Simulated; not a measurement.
# Simulated STM of ZrSi2N4, 3 layers, AA', part 3 of 4

Aim: Tersoff-Hamann images and vacuum spectra of ZrSi2N4, 3 layers, AA'.

Plane-wave DFT, LDA, built-in PAW (the session's first sound run).

So far. Step 2 (Relaxation): The lattice constant a goes from 2.920 to 3.012 Å.

## (3) Band densities for the images (continued)

Level of this step: plane-wave DFT, LDA, built-in PAW; Tersoff-Hamann images.

Band density in the ca plane at fractional y = 0.667, with atoms of Si and N and Zr within 0.2 Å of it.

Values in units of 1e-1 Å⁻³, 5 rows by 16 columns, each cell a mean:
```
2.0 0.6 0.1 0.2 0.4 0.4 0.3 0.5 0.7 0.6 0.4 0.4 0.5 0.2 0.0 0.0
1.4 0.5 0.4 0.5 0.3 0.3 0.4 1.6 0.8 1.3 1.1 0.4 0.4 0.2 0.0 0.0
0.5 0.6 4.0 3.8 0.3 0.2 1.1 7.7 1.4 4.4 5.4 0.4 0.2 0.1 0.0 0.0
0.4 0.7 6.7 5.9 0.3 0.2 1.3 9.3 1.5 5.1 6.6 0.4 0.2 0.1 0.0 0.0
1.1 0.5 0.8 0.9 0.3 0.3 0.6 3.1 1.0 2.1 2.1 0.4 0.3 0.2 0.0 0.0
```
Columns run along c (16.0 Å, from fractional 0.52 to 0.89 of the cell), rows up along a (3.0 Å). Atoms in or near the plane, at fractional coordinates: N at (0.58, 0.33), Si at (0.65, 0.33), N at (0.69, 0.33), N at (0.75, 0.33), Si at (0.79, 0.33).

Over the biases and setpoints the corrugation runs from 0.035 to 0.83 Å.

## (4) Another functional: hamiltonian.xc = "r2scan"

This step: plane-wave DFT, r2SCAN, built-in PAW; Tersoff-Hamann images, but for the change named below.

The geometry is kept and the functional is r2SCAN; other changes against the main runs: but for the change named below files and cutoff 420 → 500.

input.yaml

```yaml
crystal:
  lattice:
    - [3.0122095481, 0.0, 0.0]
    - [-1.506104774, 2.6086499901, 0.0]
    - [0.0, 0.0, 42.8325957776]
  atoms:
    - { symbol: "N", position: [0.0, 0.0, 0.1984469969] }
    - { symbol: Si, position: [0.3333333333, 0.6666666667, 0.2091916027] }
    - { symbol: "N", position: [0.3333333333, 0.6666666667, 0.249453597] }
    - { symbol: Zr, position: [0.0, 0.0, 0.2786135673] }
    - { symbol: "N", position: [0.3333333333, 0.6666666667, 0.3077851948] }
    - { symbol: Si, position: [0.3333333333, 0.6666666667, 0.3480239346] }
    - { symbol: "N", position: [0.0, 0.0, 0.3585754318] }
    - { symbol: "N", position: [0.3333333333, 0.6666666667, 0.4200366651] }
    - { symbol: Si, position: [0.0, 0.0, 0.430588143] }
    - { symbol: "N", position: [0.0, 0.0, 0.4708288597] }
    - { symbol: Zr, position: [0.3333333333, 0.6666666667, 0.5] }
    - { symbol: "N", position: [0.0, 0.0, 0.5291711403] }
    - { symbol: Si, position: [0.0, 0.0, 0.569411857] }
    - { symbol: "N", position: [0.3333333333, 0.6666666667, 0.5799633349] }
    - { symbol: "N", position: [0.0, 0.0, 0.6414245682] }
    - { symbol: Si, position: [0.3333333333, 0.6666666667, 0.6519760654] }
    - { symbol: "N", position: [0.3333333333, 0.6666666667, 0.6922148052] }
    - { symbol: Zr, position: [0.0, 0.0, 0.7213864327] }
    - { symbol: "N", position: [0.3333333333, 0.6666666667, 0.750546403] }
    - { symbol: Si, position: [0.3333333333, 0.6666666667, 0.7908083973] }
    - { symbol: "N", position: [0.0, 0.0, 0.8015530031] }
kpoints:
  mp_grid: { grid: [24, 24, 1] }
hamiltonian:
  xc: r2scan
scf:
  occupations: { method: fermi_dirac, width: 0.05 }
  convergence: { dr2_threshold: 1.0e-09 }
  n_extra_bands: 31
efield:
  axis: 3
  dipole_correction: true
  ramp_position: 0.97
  ramp_width: 0.06
output:
  band_densities: [{ e_range: [-2.0, 0] }, { e_range: [0, 2.0] }]
  write_potential: true
  write_density: true
  volumetric_format: npy
```

Run with:

```console
$ dft run input.yaml --threads 4 --pin off --max-ram 12288MiB --backend cpu --events-out ev --progress --plain --runs-dir out
```

Numbers of over 12 decimals in the logs are rounded to 6 here.

Log:

```text
[...]
Crystal: 21 atoms, lattice volume = 336.570 Å³
Basis set: ecut = 500 eV, 8677 PW (Γ), exchange–correlation on 96×96×1280 points (64 copies of the dense FFT grid, shifted against one another)
Bands: 91, of which v1, the nominal top of the filled ones, is band 60 counted from 1 (59 counted from 0)
Symmetry: 6 space group operations
k-points: 61 of 576 (time reversal used)
[...]
SCF iter   1: F=—  HF=-21060.961927 eV  |F-HF|=—  |Δ(HF+E_count)|=         —  Δρ=1.32e-2  dr2=1.06e0  dr2_τ=2.17e0  ethr=1.77e-3  p=0.000 e·Å  D=2.74e-14 V/Å  ΔV_dip=-0.00 eV  dr2_dipole=1.19e-10  V_vac-E_F(+/−)=4.87/4.87 eV  ⟨swp⟩=8.1  Hψ=29512  notcnv=0  defer=1036
[...]
SCF iter  14: F=-21061.418201 eV  HF=-21061.418201 eV  |F-HF|=5.97e-10  |Δ(HF+E_count)|=  2.87e-10  Δρ=1.75e-7  dr2=4.73e-10  dr2_τ=1.03e-11  ethr=1.00e-12  p=-0.000 e·Å  D=-1.16e-6 V/Å  ΔV_dip=0.00 eV  dr2_dipole=1.11e-10  V_vac-E_F(+/−)=5.61/5.61 eV  ⟨swp⟩=4.2  Hψ=14174  notcnv=0
SCF 1 converged in 14 iterations: F = -21061.418201 eV  dr2 = 4.73e-10
[...]
SCF converged after 14 iterations
an eigenvalue changed by more than its tolerance at an iteration that met the thresholds in force, so the SCF went on 2 times, its first undamped step at iteration 13: the last check found none over its tolerance
Free energy (F): -21061.418201 eV
[...]
Internal energy: -21061.418201 eV  (E = F + TS)
E sigma→0 (E₀):  -21061.418201 eV
Entropy (-TS):   -0.000000 eV (-0.000 meV/atom)
Fermi energy:    5.736659 eV
Dipole field:    D = 0.000010 V/Å  (p = 0.000018 e·Å, saw-weighted, corrected)
Work function:   Φ+ = 5.6126 eV   Φ− = 5.6130 eV
[...]
--- Band table (eV; the first three rows and the last of 61) ---
  k-point 0: bands = [... 56 lower, 3.7687, 3.7687, 4.1656, 4.5402, 7.5865, 7.6264, 7.6737, 9.7253, ... 27 higher]
  k-point 1: bands = [... 56 lower, 3.7574, 3.8263, 4.1840, 4.5373, 7.6013, 7.6348, 7.6725, 9.7732, ... 27 higher]
  k-point 2: bands = [... 56 lower, 3.7389, 3.9040, 4.2087, 4.5175, 7.5902, 7.6076, 7.6221, 9.6253, ... 27 higher]
  k-point 60: bands = [... 56 lower, 4.1125, 4.8956, 4.9470, 4.9493, 7.1685, 7.1762, 7.1808, 10.1257, ... 27 higher]
--- Band densities, each state counted as filled ---
  window                                       electrons  max residual (eV)  cut levels
  e_range: [-2, 0]                             10.017361             2.1e-6           0
  e_range: [0, 2]                               6.000000             3.7e-4           0
```

Run time: 2.8 min. Hardware: 4 threads of Arm Neoverse V2, shared host; peak memory 3.4 GiB; 11 min of CPU time.

Numbers from this step:

```yaml
dipole_along_the_normal: 1.82e-5 e·Å
decay_constant_at_minus_2_v: 1.584 Å⁻¹
decay_constant_at_plus_2_v: 1.204 Å⁻¹
```

Tip height over the top atom over a1 and a2. Constant current at the density 3.801e-05 e/Å^3, sample bias -2 V.

Ten even steps from '0' (2.83 Å) to '9' (3.16 Å):
```
999887654322223456788999
999876543322233456789999
988776543222234567788999
887765432212234567788888
776654322112234566778888
765543221112234556777777
654432211112234456666666
543322111112233455566655
433221111112233444555544
322211111112223333444333
222222222222222223333222
222222222222222222222222
223333333322211111111112
333444443332211000001122
444555544432210000001223
555666555432210000012234
666776665433210000123345
777777765543210001234556
788887766543210012345667
889888766543211123456678
999988766532211223566788
999988765432212234567889
999988765432222345678899
999987765432223456778999
```
Columns: a1 from 0 to 0.958; rows upwards: a2 from 0 to 0.958.

Tip height over the top atom over a1 and a2. Constant current at the density 1.103e-05 e/Å^3, sample bias +2 V.

Values in Å, 12 rows by 16 columns, each cell a mean:
```
3.05 3.05 3.04 3.03 3.02 3.01 3.00 3.00 3.00 3.01 3.01 3.02 3.04 3.04 3.05 3.05
3.04 3.04 3.04 3.03 3.03 3.03 3.02 3.02 3.02 3.03 3.03 3.03 3.04 3.04 3.04 3.04
3.03 3.03 3.03 3.03 3.03 3.04 3.04 3.04 3.03 3.03 3.03 3.03 3.02 3.02 3.02 3.02
3.01 3.01 3.02 3.03 3.04 3.04 3.04 3.04 3.03 3.02 3.01 3.00 3.00 2.99 2.99 3.00
2.99 3.01 3.02 3.03 3.04 3.04 3.03 3.03 3.01 3.00 2.98 2.97 2.96 2.96 2.96 2.97
2.98 3.00 3.02 3.03 3.04 3.03 3.02 3.00 2.98 2.96 2.94 2.92 2.92 2.92 2.94 2.96
2.99 3.01 3.02 3.03 3.03 3.02 3.00 2.98 2.95 2.92 2.89 2.88 2.89 2.90 2.93 2.96
3.00 3.02 3.03 3.03 3.02 3.01 2.98 2.95 2.92 2.89 2.87 2.87 2.88 2.90 2.94 2.97
3.02 3.03 3.04 3.03 3.02 3.00 2.96 2.94 2.90 2.88 2.87 2.88 2.90 2.93 2.97 2.99
3.04 3.04 3.04 3.03 3.01 2.99 2.96 2.93 2.91 2.90 2.90 2.91 2.94 2.97 3.00 3.02
3.05 3.05 3.05 3.03 3.01 2.99 2.97 2.95 2.94 2.93 2.94 2.96 2.98 3.00 3.03 3.04
3.06 3.05 3.04 3.03 3.02 3.00 2.98 2.97 2.97 2.97 2.98 3.00 3.02 3.03 3.05 3.05
```
Columns: a1 from 0 to 0.958; rows upwards: a2 from 0 to 0.958.

The gap is 1.65 eV.

## (5) Another functional: hamiltonian.xc = "pbe"

This step: plane-wave DFT, PBE, built-in PAW; Tersoff-Hamann images, but for the change named below.

The geometry is kept and the functional is PBE; other changes against the main runs: but for the change named below files.

input.yaml: that of step 4 with these lines changed.

```diff
@@ -30,3 +30,3 @@
 hamiltonian:
-  xc: r2scan
+  xc: pbe
 scf:
```

Log:

```text
[...]
Crystal: 21 atoms, lattice volume = 336.570 Å³
Basis set: ecut = 420 eV, 6347 PW (Γ)
Bands: 91, of which v1, the nominal top of the filled ones, is band 60 counted from 1 (59 counted from 0)
Symmetry: 6 space group operations
k-points: 61 of 576 (time reversal used)
[...]
SCF iter   1: F=—  HF=-20994.154452 eV  |F-HF|=—  |Δ(HF+E_count)|=         —  Δρ=7.18e-3  dr2=3.39e-1  ethr=1.77e-3  p=-0.000 e·Å  D=-4.11e-14 V/Å  ΔV_dip=0.00 eV  dr2_dipole=9.21e-7  V_vac-E_F(+/−)=4.85/4.85 eV  ⟨swp⟩=7.4  Hψ=26988  notcnv=0  defer=1091
[...]
SCF iter  12: F=-20994.097163 eV  HF=-20994.097163 eV  |F-HF|=1.27e-10  |Δ(HF+E_count)|=  8.22e-10  Δρ=3.10e-7  dr2=4.79e-10  ethr=1.00e-12  p=0.000 e·Å  D=1.55e-8 V/Å  ΔV_dip=-0.00 eV  dr2_dipole=1.98e-13  V_vac-E_F(+/−)=5.50/5.50 eV  ⟨swp⟩=17.9  Hψ=29565  notcnv=0
SCF 1 converged in 12 iterations: F = -20994.097163 eV  dr2 = 4.79e-10
[...]
SCF converged after 12 iterations
Free energy (F): -20994.097163 eV
[...]
Internal energy: -20994.097162 eV  (E = F + TS)
E sigma→0 (E₀):  -20994.097162 eV
Entropy (-TS):   -0.000001 eV (-0.000 meV/atom)
Fermi energy:    5.791686 eV
Dipole field:    D = 0.000000 V/Å  (p = 0.000001 e·Å, saw-weighted, corrected)
Work function:   Φ+ = 5.4975 eV   Φ− = 5.4974 eV
[...]
--- Band table (eV; the first three rows and the last of 61) ---
  k-point 0: bands = [... 56 lower, 4.0753, 4.0753, 4.3923, 4.7615, 7.3768, 7.4182, 7.4676, 9.3061, ... 27 higher]
  k-point 1: bands = [... 56 lower, 4.0615, 4.1181, 4.4148, 4.7607, 7.4001, 7.4356, 7.4757, 9.3796, ... 27 higher]
  k-point 2: bands = [... 56 lower, 4.0402, 4.1829, 4.4461, 4.7454, 7.4108, 7.4305, 7.4469, 9.3198, ... 27 higher]
  k-point 60: bands = [... 56 lower, 4.3563, 5.1226, 5.1784, 5.1810, 7.0719, 7.0812, 7.0863, 9.9269, ... 27 higher]
--- Band densities, each state counted as filled ---
  window                                       electrons  max residual (eV)  cut levels
  e_range: [-2, 0]                             12.583333             3.4e-6           0
  e_range: [0, 2]                               6.000000             4.9e-4           0
```

Wall time 84 s (4 threads); peak memory 2.3 GiB.

Numbers from this step:

```
dipole along the normal : 8.88e-7 e·Å
decay constant at -2 V  : 1.538 Å⁻¹
decay constant at +2 V  : 1.186 Å⁻¹
```

Tip height over the top atom over a1 and a2. Constant current at the density 5.900e-05 e/Å^3, sample bias -2 V.

Ten even steps from '0' (2.84 Å) to '9' (3.15 Å):
```
999887654322223456788999
999876543322233456789999
988776543222234567788999
887765432222234567788888
776654322112234566778888
765543221112234556777777
654432211112234456666666
543322111112233455556555
433221111112233444455444
322221111122223333333333
222222222222222222222222
222222222222222222222222
223333333322211111111112
333444443332211000001122
444555544432210000001223
555666555432210000012234
666776665432210000122345
777777765432210001223456
788887765532210012235567
889888766532211122356678
999988765432211223456788
999988765432212234567889
999988765432222345678899
999987765432223456778999
```
Columns: a1 from 0 to 0.958; rows upwards: a2 from 0 to 0.958.

Tip height over the top atom over a1 and a2. Constant current at the density 1.417e-05 e/Å^3, sample bias +2 V.

Ten even steps from '_' (2.86 Å) to '@' (3.06 Å):
```
@@@@@@@@%%%%%%####************####%%%%%%@@@@@@@@
@@@@@@@@%%%%%%##################%%%%%%@@@@@@@@@@
@@@@@@%%%%%%%%%%############%%%%%%%%%%@@@@@@@@@@
@@%%%%%%%%%%%%%%%%%%%%%%%%%%%%%%%%%%%%%%@@@@@@@@
%%%%%%%%%%%%%%%%%%%%%%%%%%%%%%%%%%%%%%%%%%%%%%%%
%%%%%%%%%%%%%%%%%%%%%%%%%%%%%%%%%%%%%%##########
######%%%%%%%%%%%%%%%%%%%%%%%%##################
**######%%%%%%%%%%%%%%%%%%######****************
****####%%%%%%%%%%%%%%%%####******++++++++++++**
****####%%%%%%%%%%%%%%####****++++==========++++
++**####%%%%%%%%%%%%####**++++==------------==++
++**####%%%%%%%%%%####**++====--::::::::::--====
++**####%%%%%%%%####**++==----::........::----==
****##%%%%%%%%%%##****++==--::..______..::--==++
**####%%%%%%%%####**++==--::..________..::--==++
**##%%%%%%%%%%##****++--::..__________..::--++**
##%%%%%%%%%%%%##**++==--::..________..::--==++**
%%%%%%%%%%%%%%##**++==--::..______..::--==++**##
%%%%@@@@%%%%####**++==--::........::--==++**####
@@@@@@@@@@%%####**++==--::::::::::--==++**####%%
@@@@@@@@@@%%####**++==------------==++**####%%@@
@@@@@@@@@@%%####**++++====--====++++**####%%@@@@
@@@@@@@@@@%%####****++++====++++****####%%@@@@@@
@@@@@@@@@@%%%%##******++++++******##%%%%@@@@@@@@
```
Columns: a1 from 0 to 0.958; rows upwards: a2 from 0 to 0.958.

The gap is 1.30 eV.

## (6) Varying the input

This step: plane-wave DFT, LDA, built-in PAW; Tersoff-Hamann images.

A run with a changed input: it repeats the earlier run that gave the images with kpoints.mp_grid.grid from [24, 24, 1] to [6, 6, 1]; its output block differs too.

input.yaml: that of step 5 with these lines changed.

```diff
@@ -28,5 +28,5 @@
 kpoints:
-  mp_grid: { grid: [24, 24, 1] }
+  mp_grid: { grid: [6, 6, 1] }
 hamiltonian:
-  xc: pbe
+  xc: lda
 scf:
```

Log:

```text
[...]
Crystal: 21 atoms, lattice volume = 336.570 Å³
Basis set: ecut = 420 eV, 6347 PW (Γ)
Bands: 91, of which v1, the nominal top of the filled ones, is band 60 counted from 1 (59 counted from 0)
Symmetry: 6 space group operations
k-points: 7 of 36 (time reversal used)
[...]
SCF iter   1: F=—  HF=-20394.877244 eV  |F-HF|=—  |Δ(HF+E_count)|=         —  Δρ=8.05e-3  dr2=2.92e-1  ethr=1.77e-3  p=-0.000 e·Å  D=-4.11e-14 V/Å  ΔV_dip=0.00 eV  dr2_dipole=1.05e-7  V_vac-E_F(+/−)=5.12/5.12 eV  ⟨swp⟩=7.9  Hψ=3289  notcnv=0  defer=99
[...]
SCF iter  13: F=-20394.795847 eV  HF=-20394.795847 eV  |F-HF|=5.31e-10  |Δ(HF+E_count)|=  1.20e-10  Δρ=3.21e-7  dr2=8.23e-10  ethr=1.00e-12  p=0.000 e·Å  D=1.15e-7 V/Å  ΔV_dip=-0.00 eV  dr2_dipole=8.57e-13  V_vac-E_F(+/−)=5.85/5.85 eV  ⟨swp⟩=17.4  Hψ=3301  notcnv=0
SCF 1 converged in 13 iterations: F = -20394.795847 eV  dr2 = 8.23e-10
[...]
SCF converged after 13 iterations
Free energy (F): -20394.795847 eV
[...]
Internal energy: -20394.795843 eV  (E = F + TS)
E sigma→0 (E₀):  -20394.795845 eV
Entropy (-TS):   -0.000004 eV (-0.000 meV/atom)
Fermi energy:    5.450610 eV
Dipole field:    D = -0.000001 V/Å  (p = -0.000002 e·Å, saw-weighted, corrected)
Work function:   Φ+ = 5.8500 eV   Φ− = 5.8500 eV
[...]
--- Band table (eV; the first three rows and the last of 7) ---
  k-point 0: bands = [... 56 lower, 3.7755, 3.7755, 4.0925, 4.4607, 6.9940, 7.0323, 7.0761, 8.9860, ... 27 higher]
  k-point 1: bands = [... 56 lower, 3.6225, 3.8484, 4.1129, 4.3439, 6.6761, 6.6845, 6.6846, 9.0345, ... 27 higher]
  k-point 2: bands = [... 56 lower, 3.8599, 3.8642, 3.9335, 4.1012, 6.0767, 6.1378, 6.1999, 8.5553, ... 27 higher]
  k-point 6: bands = [... 56 lower, 4.0536, 4.8182, 4.8793, 4.8822, 6.6914, 6.7017, 6.7076, 9.5246, ... 27 higher]
--- Band densities, each state counted as filled ---
  window                                       electrons  max residual (eV)  cut levels
  e_range: [-2, 0]                             13.000000             3.3e-6           0
  e_range: [0, 2]                               6.000000             4.9e-4           0
```

It took 9.4 s on 4 threads; peak memory 0.96 GiB; 36 s of CPU time.

| quantity | this run | earlier run | difference |
| --- | --- | --- | --- |
| decay constant at -2 V (Å⁻¹) | 1.563 | 1.570 | -0.0071 |
| corrugation at -2 V, setpoint from 3 Å (Å) | 0.2811 | 0.2980 | -0.017 |
| decay constant at +2 V (Å⁻¹) | 1.236 | 1.259 | -0.023 |
| corrugation at +2 V, setpoint from 3 Å (Å) | 0.2030 | 0.2092 | -0.0062 |

What moves beyond 0.01 in its unit (for the dipole 0.5 % and 5e-5 e·Å, for corrugations under 0.1 Å a tenth of their size): decay constant at +2 V (-0.0232 Å⁻¹) and corrugation at -2 V, setpoint from 3 Å (-0.0169 Å).

The change shows in the results, which are not taken further.

[end of part 3 of 4]

[Logs are printed without paths, hosts, clocks, repeated set-up lines and the standing remarks that a program may print on its own settings, such as how far it seeks lower states.]

[Hosts, paths, dates, database ids (printed as entryN), source tags and the programs' standing remarks are cut or masked in the printed files.]
